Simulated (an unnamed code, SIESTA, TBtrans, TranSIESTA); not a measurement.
## Transport through 1 layer of Ag in Li(110), on the host's in-plane sites

A study of how the conductance of 1 layer of Ag in Li(110), on the host's in-plane sites changes with the level of theory. The current runs along the third cell vector; the first and last atoms are layers of the leads.

Program: SIESTA 5.4.2, TranSIESTA 5.4.2, TBtrans 5.4.2 and the unnamed code. Level of theory: PBE, numerical atomic orbitals (DZP), PseudoDojo norm-conserving files converted to PSML; other levels are named step by step, in the first sound run; inputs show where later runs differ. Results are calculated unless marked as measured.

## Step 1: The starting structure

The cell holds 14 atoms: 13 Li and 1 Ag. Cell: a = 3.440 Å, b = 2.979 Å, c = 33.757 Å, α = 90.0°, β = 90.0°, γ = 54.7°. Regions: left electrode layer, 4 atoms (4 Li); scattering region, 6 atoms (5 Li and 1 Ag); right electrode layer, 4 atoms (4 Li). The structure's axis is c.

Coordinates:

```xyz
14
Lattice="3.4400 0.0000 0.0000 1.7200 2.4324 0.0000 0.0000 0.0000 33.7572" Properties=species:S:1:pos:R:3 pbc="T T T"
Li    0.0000    0.0000    1.2162
Li    1.7200    0.0000    3.6487
Li    0.0000    0.0000    6.0811
Li    1.7200    0.0000    8.5136
Li    0.0000    0.0000   10.9460
Li    1.7200    0.0000   13.3785
Ag    0.0000    0.0000   15.6624
Li    1.7200    0.0000   17.9463
Li    0.0000    0.0000   20.3788
Li    1.7200    0.0000   22.8112
Li    0.0000    0.0000   25.2437
Li    1.7200    0.0000   27.6761
Li    0.0000    0.0000   30.1086
Li    1.7200    0.0000   32.5410
```

## Step 2: One principal layer of the lead

First the electrode alone: a periodic run of one principal layer, saved for the self-energies. Its Fermi level is the reference for all that follows.

ELEC.fdf

```
SystemLabel ELEC
NumberOfAtoms 4
NumberOfSpecies 2
%block ChemicalSpeciesLabel
  1 3 Li
  2 47 Ag
%endblock ChemicalSpeciesLabel
LatticeConstant 1.0 Ang
%block LatticeVectors
  3.440000 0.000000 0.000000
  1.720000 2.432447 0.000000
  0.000000 0.000000 9.729789
%endblock LatticeVectors
AtomicCoordinatesFormat Ang
%block AtomicCoordinatesAndAtomicSpecies
  0.000000 0.000000 1.216224 1
  1.720000 0.000000 3.648671 1
  0.000000 0.000000 6.081118 1
  1.720000 0.000000 8.513566 1
%endblock AtomicCoordinatesAndAtomicSpecies
XC.Functional GGA
XC.Authors PBE
PAO.BasisSize DZP
PAO.EnergyShift 0.01 Ry
PAO.SplitNorm 0.15
Mesh.Cutoff 300 Ry
ElectronicTemperature 300 K
Spin non-polarized
MaxSCFIterations 200
SCF.MustConverge true
SCF.DM.Tolerance 0.0001
SCF.H.Tolerance 0.001 eV
SCF.Mixer.Method Pulay
SCF.Mixer.Weight 0.05
SCF.Mixer.History 10
WriteMullikenPop 1
PAO.Polarization.NonPerturbative true
%block kgrid.MonkhorstPack
  8 0 0 0.0
  0 10 0 0.0
  0 0 10 0.0
%endblock kgrid.MonkhorstPack
Diag.ParallelOverK true
TS.HS.Save true
TS.DE.Save true
```

The run is started by

```sh
OMP_NUM_THREADS=1 mpirun -n 4 siesta ELEC.fdf > dzp.lead.out
```

The program printed:

```text
[set-up: chosen lines alone; mixer, timer, moment and ruler lines and repeats of a warning are left out throughout]
                           *  WELCOME TO SIESTA  *
reinit: Reading from file ELEC.fdf
reinit: System Label: ELEC
Semicore shell(s) with  2 electrons included in the valence for Li
Semicore shell(s) with  8 electrons included in the valence for Ag
%block PAO.Basis                 # Define Basis set
# WARNING: This information might be incomplete!
Li                    3                    # Species label, number of l-shells
 n=1   0   1                         # n, l, Nzeta
   2.447
   1.000
 n=2   0   2                         # n, l, Nzeta
   8.986      6.783
   1.000      1.000
 n=2   1   1                         # n, l, Nzeta
   8.986
   1.000
Ag                    5                    # Species label, number of l-shells
 n=4   0   1                         # n, l, Nzeta
   2.481
   1.000
 n=5   0   2                         # n, l, Nzeta
   6.899      5.057
   1.000      1.000
 n=4   1   1                         # n, l, Nzeta
   2.799
   1.000
 n=5   1   1                         # n, l, Nzeta
   6.899
   1.000
 n=4   2   2                         # n, l, Nzeta
   4.369      2.859
   1.000      1.000
%endblock PAO.Basis
siesta: System type = bulk
initatomlists: Number of atoms, orbitals, and projectors:      4    24    32
redata: Spin configuration                          = none
redata: Mesh Cutoff                                 =   300.0000 Ry
redata: Max. number of SCF Iter                     =      200
Total number of electrons:    12.000000
siesta: k-grid: Number of k-points = 449
Attempting to read DM from file... Failed...
InitMesh: MESH = 30 x 30 x 108 = 97200
InitMesh: Mesh cutoff (required, used) =   300.000   315.296 Ry
[...]
iscf     Eharris(eV)        E_KS(eV)     FreeEng(eV)     dDmax    Ef(eV) dHmax(eV)
   scf:    1     -775.497013     -783.423222     -783.427699  0.743180 -6.049094  0.388441
   scf:    2     -783.423379     -783.423301     -783.427775  0.000385 -6.049875  0.367870
   scf:    3     -783.424665     -783.424002     -783.428441  0.006982 -6.063869  0.000390
   scf:    4     -783.424002     -783.424002     -783.428442  0.000119 -6.064103  0.001371
   scf:    5     -783.424002     -783.424002     -783.428441  0.000084 -6.064112  0.002562
mix: Pulay -- inversion failed, > SVD [rank/size] 3 / 4
   scf:    6     -783.424002     -783.424002     -783.428442  0.000049 -6.064156  0.000001
SCF Convergence by DM+H criterion
max |DM_out - DM_in|         :     0.0000489292
max |H_out - H_in|      (eV) :     0.0000010635
SCF cycle converged after 6 iterations
[...]
siesta: E_KS(eV) =             -783.4240
[...]
Max    0.000001    constrained
[...]
siesta: Final energy (eV):
siesta:  Band Struct. =    -450.786746
siesta:       Kinetic =     568.481987
siesta:       Hartree =     195.380530
siesta:         Edftu =       0.000000
siesta:       Eso     =       0.000000
siesta:    Ext. field =       0.000000
siesta:         Exch. =    -171.630004
siesta:         Corr. =     -10.054897
siesta:     Bulk bias =       0.000000
siesta:   Exch.-corr. =    -181.684901
siesta:  Ion-electron =   -1176.447536
siesta:       Ion-ion =    -189.154082
siesta:       Ekinion =       0.000000
siesta: D3 dispersion =       0.000000
siesta:         Total =    -783.424002
siesta:         Fermi =      -6.064156
[...]
WARNING: BASIS_ENTHALPY and BASIS_HARRIS_ENTHALPY files are deprecated. They will be removed in future releases.
[...]
Mulliken Atomic Populations:
Atom #   charge [q] valence [e]  Species
     1     0.000000    3.000000  Li
     2    -0.000000    3.000000  Li
     3    -0.000000    3.000000  Li
     4     0.000000    3.000000  Li
--------------------
 Total     0.000000
[...]
Job completed
Job completed
```

It took 4.6 s on 4 MPI ranks of Arm Neoverse V1, shared host; peak memory 0.71 GiB.

Numbers from this step:

* free energy: -783.4284 eV
* Fermi energy: -6.064 eV
* orbitals: 24
* largest coupling past the next principal layer: 0 eV

SIESTA lists orbital radii in bohr. The longest on the lead's atoms, 8.99 bohr, is 4.76 Å, so two such orbitals overlap up to 9.51 Å; the nearest atoms of layers two apart are 12.28 Å apart. The projectors of the pseudopotentials let the Hamiltonian reach a little farther than the overlap.

A principal layer may touch only the next one. The stored Hamiltonian has no element past the next layer.

## Step 3: The junction at zero bias, case PBE, DZP

This step: PBE, numerical atomic orbitals (DZP), PseudoDojo norm-conserving files converted to PSML; open system by non-equilibrium Green functions (TranSIESTA 5.4.2).

The scattering region is made self-consistent with the leads attached; the density comes from a contour in the complex plane, and the charge is free to flow in or out.

DEV.fdf

```
SystemLabel DEV
NumberOfAtoms 14
NumberOfSpecies 2
%block ChemicalSpeciesLabel
  1 3 Li
  2 47 Ag
%endblock ChemicalSpeciesLabel
LatticeConstant 1.0 Ang
%block LatticeVectors
  3.440000 0.000000 0.000000
  1.720000 2.432447 0.000000
  0.000000 0.000000 33.757231
%endblock LatticeVectors
AtomicCoordinatesFormat Ang
%block AtomicCoordinatesAndAtomicSpecies
  0.000000 0.000000 1.216224 1
  1.720000 0.000000 3.648671 1
  0.000000 0.000000 6.081118 1
  1.720000 0.000000 8.513566 1
  0.000000 0.000000 10.946013 1
  1.720000 0.000000 13.378460 1
  0.000000 0.000000 15.662392 2
  1.720000 0.000000 17.946323 1
  0.000000 0.000000 20.378771 1
  1.720000 0.000000 22.811218 1
  0.000000 0.000000 25.243665 1
  1.720000 0.000000 27.676113 1
  0.000000 0.000000 30.108560 1
  1.720000 0.000000 32.541007 1
%endblock AtomicCoordinatesAndAtomicSpecies
XC.Functional GGA
XC.Authors PBE
PAO.BasisSize DZP
PAO.EnergyShift 0.01 Ry
PAO.SplitNorm 0.15
Mesh.Cutoff 300 Ry
ElectronicTemperature 300 K
Spin non-polarized
MaxSCFIterations 200
SCF.MustConverge true
SCF.DM.Tolerance 0.002
SCF.H.Tolerance 0.03 eV
TS.SCF.DM.Tolerance 0.0001
TS.SCF.H.Tolerance 2.205e-04 Ry
SCF.Mixer.Method Pulay
SCF.Mixer.Weight 0.05
SCF.Mixer.History 10
WriteMullikenPop 1
PAO.Polarization.NonPerturbative true
%block kgrid.MonkhorstPack
  8 0 0 0.0
  0 10 0 0.0
  0 0 2 0.0
%endblock kgrid.MonkhorstPack
%block TS.Elecs
  Left
  Right
%endblock TS.Elecs
%block TS.Elec.Left
  HS ELEC.TSHS
  DM-init bulk
  chemical-potential Left
  semi-inf-direction -A3
  electrode-position 1
  bulk true
  Eta 0.0001 eV
  Out-of-core true
  tbt.Out-of-core false
%endblock TS.Elec.Left
%block TS.Elec.Right
  HS ELEC.TSHS
  DM-init bulk
  chemical-potential Right
  semi-inf-direction +A3
  electrode-position end -1
  bulk true
  Eta 0.0001 eV
  Out-of-core true
  tbt.Out-of-core false
%endblock TS.Elec.Right
%block TS.ChemPots
  Left
  Right
%endblock TS.ChemPots
%block TS.ChemPot.Left
  mu V/2
  contour.eq
    begin
      C-Left
      T-Left
    end
%endblock TS.ChemPot.Left
%block TS.Contour.C-Left
  part circle
  from -110.0 eV + V/2 to -10 kT + V/2
  points 40
  method g-legendre
%endblock TS.Contour.C-Left
%block TS.Contour.T-Left
  part tail
  from prev to inf
  points 10
  method g-fermi
%endblock TS.Contour.T-Left
%block TS.ChemPot.Right
  mu -V/2
  contour.eq
    begin
      C-Right
      T-Right
    end
%endblock TS.ChemPot.Right
%block TS.Contour.C-Right
  part circle
  from -110.0 eV - V/2 to -10 kT - V/2
  points 40
  method g-legendre
%endblock TS.Contour.C-Right
%block TS.Contour.T-Right
  part tail
  from prev to inf
  points 10
  method g-fermi
%endblock TS.Contour.T-Right
TS.Elecs.Neglect.Principal true
TS.Contours.Eq.Pole 2.5 eV
%block TS.Contours.nEq
  neq
%endblock TS.Contours.nEq
%block TS.Contour.nEq.neq
  part line
  from -|V|/2 - 5 kT to |V|/2 + 5 kT
  delta 0.02 eV
  method mid-rule
%endblock TS.Contour.nEq.neq
Diag.ParallelOverK true
SaveElectrostaticPotential true
DM.UseSaveDM true
SolutionMethod transiesta
TS.Voltage 0 eV
TS.SCF.dQ.Converge false
TS.Contours.nEq.Eta 0.005 eV
```

The run is started by

```sh
OMP_NUM_THREADS=1 mpirun -n 4 siesta DEV.fdf > dzp.scf0.out
```

The program printed:

```text
[set-up: chosen lines alone; mixer, timer, moment and ruler lines and repeats of a warning are left out throughout]
                           *  WELCOME TO SIESTA  *
reinit: Reading from file DEV.fdf
reinit: System Label: DEV
Semicore shell(s) with  2 electrons included in the valence for Li
Semicore shell(s) with  8 electrons included in the valence for Ag
# WARNING: This information might be incomplete!
siesta: System type = bulk
initatomlists: Number of atoms, orbitals, and projectors:     14    97   122
redata: Spin configuration                          = none
redata: Mesh Cutoff                                 =   300.0000 Ry
redata: Max. number of SCF Iter                     =      200
Total number of electrons:    58.000000
siesta: k-grid: Number of k-points = 93
Electrode: Left has very few k-points in the semi-infinite direction, at least 20 is recommended.
ts: Voltage                                         =    0.0000 Volts
ts: Electronic temperature                          =  300.000000 K
ts: Solution method                                 =    BTD
ts:           >> Electrodes <<
ts: >> Left
ts:   Semi-infinite direction for electrode         = negative wrt. E3
ts:   Chemical shift                                =    0.000000 eV
ts:   Electronic temperature                        =  300.000000 K
ts:   Bulk H, S in electrode region                 =    T
ts: >> Right
ts:   Semi-infinite direction for electrode         = positive wrt. E3
ts:   Chemical shift                                =    0.000000 eV
ts:   Electronic temperature                        =  300.000000 K
ts:   Bulk H, S in electrode region                 =    T
ts:            >> Residual contour <<
ts:    Number of poles                              =   16
ts:          >> Equilibrium contour <<
 Left principal cell is perfect!
 Right principal cell is perfect!
Attempting to read DM, EDM from TSDE file... Failed...
Attempting to read DM from file... Failed...
transiesta: Initialization run using siesta
InitMesh: MESH = 30 x 30 x 360 = 324000
InitMesh: Mesh cutoff (required, used) =   300.000   314.321 Ry
[...]
iscf     Eharris(eV)        E_KS(eV)     FreeEng(eV)     dDmax    Ef(eV) dHmax(eV)
   scf:    1     -392.649128    -4653.334792    -4653.356860  1.640465 -4.872833783.650917
   scf:    2     8267.859608    -3329.994314    -3329.997289 10.585882-26.386049**********
   scf:    3    -5531.712624    -4528.323220    -4528.331227  5.711510-10.960372805.692446
   scf:    4    -3272.542870    -3924.298028    -3924.302502  2.956105-19.466167907.674272
   scf:    5    -3289.519062    -3620.390006    -3620.396019  2.025272 -8.813078938.959160
   scf:    6   207087.497687    56493.211771    56493.202791729.578565 40.193972**********
   scf:    7   -17887.024143    12903.413049    12903.405856690.909544 11.717607**********
   scf:    8    99198.583011    50910.412459    50910.353001493.743654 33.849295**********
   scf:    9    11298.112727    29763.620817    29763.617913382.526560 24.197455**********
   scf:   10     -724.986121    13079.704733    13079.701157107.304698 12.249369**********
   scf:   11   -12521.274671    -5111.107133    -5111.113776 41.991595  0.418520650.619409
   scf:   12    -2656.235868    -3968.377017    -3968.384969  1.654948  2.478703875.999111
[... 61 further cycles ...]
ts-scf:    4    -6884.765153    -6885.711699    -6885.711699  0.022698 -6.097469  1.717599
ts-q:         D        E1        C1        E2        C2         dQ
ts-q:    33.562    11.537     0.452    11.537     0.460  0.108E-01
ts-scf:    5    -6885.917804    -6885.822644    -6885.822644  0.006631 -6.097469  0.770307
ts-q:    33.553    11.537     0.448    11.537     0.460 -0.110E-02
ts-scf:    6    -6885.555353    -6885.692257    -6885.692257  0.004628 -6.097469  0.052834
ts-q:    33.555    11.537     0.449    11.537     0.460  0.556E-03
ts-scf:    7    -6885.700957    -6885.696435    -6885.696435  0.001784 -6.097469  0.137220
ts-q:    33.553    11.537     0.448    11.537     0.460 -0.159E-02
ts-scf:    8    -6885.620961    -6885.659152    -6885.659152  0.001176 -6.097469  0.073691
ts-q:    33.556    11.537     0.449    11.537     0.460  0.188E-02
ts-scf:    9    -6885.698401    -6885.678545    -6885.678545  0.002591 -6.097469  0.171090
ts-q:    33.552    11.537     0.446    11.537     0.461 -0.454E-02
ts-scf:   10    -6885.515270    -6885.598804    -6885.598804  0.004029 -6.097469  0.322992
ts-q:    33.552    11.537     0.446    11.537     0.460 -0.465E-02
ts-scf:   11    -6885.597567    -6885.598231    -6885.598231  0.000521 -6.097469  0.266582
ts-q:    33.554    11.537     0.447    11.537     0.460 -0.170E-02
ts-scf:   12    -6885.657978    -6885.627773    -6885.627773  0.001581 -6.097469  0.089954
ts-q:    33.555    11.537     0.447    11.537     0.460 -0.123E-02
ts-scf:   13    -6885.632802    -6885.630230    -6885.630230  0.000491 -6.097469  0.041571
ts-q:    33.555    11.537     0.447    11.537     0.460 -0.418E-03
ts-scf:   14    -6885.648924    -6885.639468    -6885.639468  0.000310 -6.097469  0.004593
ts-q:    33.555    11.537     0.447    11.537     0.460 -0.352E-03
ts-scf:   15    -6885.641263    -6885.640357    -6885.640357  0.000028 -6.097469  0.000890
SCF Convergence by DM+H criterion
max |DM_out - DM_in|         :     0.0000283576
max |H_out - H_in|      (eV) :     0.0008899044
     Q(TS) - Q(dev)          :    -0.0003515120
SCF cycle converged after 15 iterations
[...]
siesta: E_KS(eV) =            -6763.3593
[...]
Max    0.275048    constrained
[...]
Max    0.275048    constrained
[...]
transiesta: Charge distribution, target =     58.00000
Total charge                  [Q]  :     57.99965
Device                        [D]  :     33.55513
Left                          [E1] :    11.53687
Left                 / device [C1] :     0.44739
Right                         [E2] :    11.53687
Right                / device [C2] :     0.46027
Other                         [O]  :      0.46313
Excess charge                [dQ]  : -3.51512E-04
[...]
siesta: Final energy (eV):
siesta:  Band Struct. =   -2142.926058
siesta:       Kinetic =    3287.138530
siesta:       Hartree =    9025.173319
siesta:         Edftu =       0.000000
siesta:       Eso     =       0.000000
siesta:    Ext. field =       0.000000
siesta:         Exch. =   -1153.194036
siesta:         Corr. =     -66.770266
siesta:     Bulk bias =       0.000000
siesta:   Exch.-corr. =   -1219.964302
siesta:  Ion-electron =  -22194.696281
siesta:       Ion-ion =    4338.989441
siesta:       Ekinion =       0.000000
siesta: D3 dispersion =       0.000000
siesta:         Total =   -6763.359292
ts:         E-dN  =       0.000000
ts:     Band Stru =   -1242.505628
ts:       Kinetic =    2151.014774
ts:      Ion-elec =  -21180.853589
ts:         Total =   -6885.640357
siesta:         Fermi =      -6.097469
siesta: Atomic forces (eV/Ang):
siesta:      1   -0.000000   -0.000000    0.002341
siesta:      2    0.000000    0.000000    0.003897
siesta:      3   -0.000000   -0.000000   -0.010689
siesta:      4    0.000000    0.000000   -0.010961
siesta:      5    0.000000    0.000000    0.009522
siesta:      6   -0.000000   -0.000000    0.274734
siesta:      7    0.000000   -0.000000   -0.001506
siesta:      8   -0.000000   -0.000000   -0.275048
siesta:      9    0.000000    0.000000    0.001281
siesta:     10   -0.000000    0.000000    0.012538
siesta:     11   -0.000000   -0.000000   -0.011193
siesta:     12    0.000000    0.000000    0.006664
siesta:     13    0.000000   -0.000000   -0.001360
siesta:     14   -0.000000   -0.000000   -0.001525
siesta: ----------------------------------------
siesta:    Tot   -0.000000   -0.000000   -0.001305
[...]
WARNING: BASIS_ENTHALPY and BASIS_HARRIS_ENTHALPY files are deprecated. They will be removed in future releases.
[...]
Mulliken Atomic Populations:
Atom #   charge [q] valence [e]  Species
     1     0.000000    3.000000  Li
     2    -0.000044    3.000044  Li
     3     0.001089    2.998911  Li
     4     0.006830    2.993170  Li
     5     0.043397    2.956603  Li
     6    -0.146026    3.146026  Li
     7     0.190035   18.809965  Ag
     8    -0.145238    3.145238  Li
     9     0.044796    2.955204  Li
    10     0.004082    2.995918  Li
    11     0.001285    2.998715  Li
    12     0.000168    2.999832  Li
    13    -0.000022    3.000022  Li
    14     0.000000    3.000000  Li
--------------------
 Total     0.000352
[...]
Job completed
Job completed
```

Elapsed: 84 s, on 4 MPI ranks; peak memory 0.88 GiB.

This step gave:

```yaml
orbitals: 97
excess_charge_of_the_open_region: -3.52e-4 e
```

The open region is not held to a fixed charge; it ends 3.5e-4 electron under neutrality, which is small.

(Continued in part 2 of 4.)

[Logs are printed without paths, hosts, clocks, repeated set-up lines and the standing remarks that a program may print on its own settings, such as how far it seeks lower states.]

[Hosts, paths, dates, database ids (printed as entryN), source tags and the programs' standing remarks are cut or masked in the printed files.]

[The hand estimate by Mott's formula is printed only where it lies within 25 % of the full integral.]
